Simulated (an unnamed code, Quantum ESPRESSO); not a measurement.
# 2H-MoSSe, 1 layer: the dipole at a withheld member of a series

**Set-up.** Quantum ESPRESSO 7.5, PBE, GBRV ultrasoft. Cell and atoms are relaxed without a field with a D3(BJ) correction and then held. Sawtooth field with dipole correction, 17 Å of vacuum in the starting cell, Fermi-Dirac smearing of 0.002 Ry; bands along a path at each field. The series steps the field along the normal.

```tsv
field along the normal	dipole (e Å)
0 V/Å	−0.0378
0.05 V/Å	−0.0245
0.1 V/Å	−0.0112
0.2 V/Å	0.0153
0.3 V/Å	0.0420
```

To predict: What is the dipole at 0.4 V/Å?

By hand: The rows at 0.2 V/Å and 0.3 V/Å give a slope of (0.0420 − (0.0153))/(0.3 − (0.2)) = 0.267, so a straight line gives 0.0687 e Å. A parabola through these and the row at 0.1 V/Å gives 0.0689 e Å.

**The withheld run.** 0.0686 e Å. The line misses by +0.0001 and the parabola by +0.0003 e Å. Both misses are under 5 % of the step from the nearer row.

**Limits.** Ions are held; semilocal gaps are too small; in strong fields empty levels can belong to the vacuum; one stacking. Members without a usable value, or on the other side of zero field or charge, are not listed.

Wall times in the study that this comes from, which may hold more runs than are used here (PBE, MoSeS, 3 atoms), all on 4 MPI ranks of Arm Neoverse V1, shared host:

| program | run | k-mesh | cutoff | runs | wall time |
| --- | --- | --- | --- | --- | --- |
| Quantum ESPRESSO's pw.x | SCF | 12×12×1 | 40 Ry | 11 | 39 to 49 s each |
| Quantum ESPRESSO's pp.x | post-processing | – | – | 11 | 1.1 s each |
| Quantum ESPRESSO's pw.x | bands at fixed density | – | 40 Ry | 11 | 17 to 19 s each |

Each time is that of one step. Some steps read the files of earlier runs, which need not all be listed here.

[Logs are printed without paths, hosts, clocks, repeated set-up lines and the standing remarks that a program may print on its own settings, such as how far it seeks lower states.]
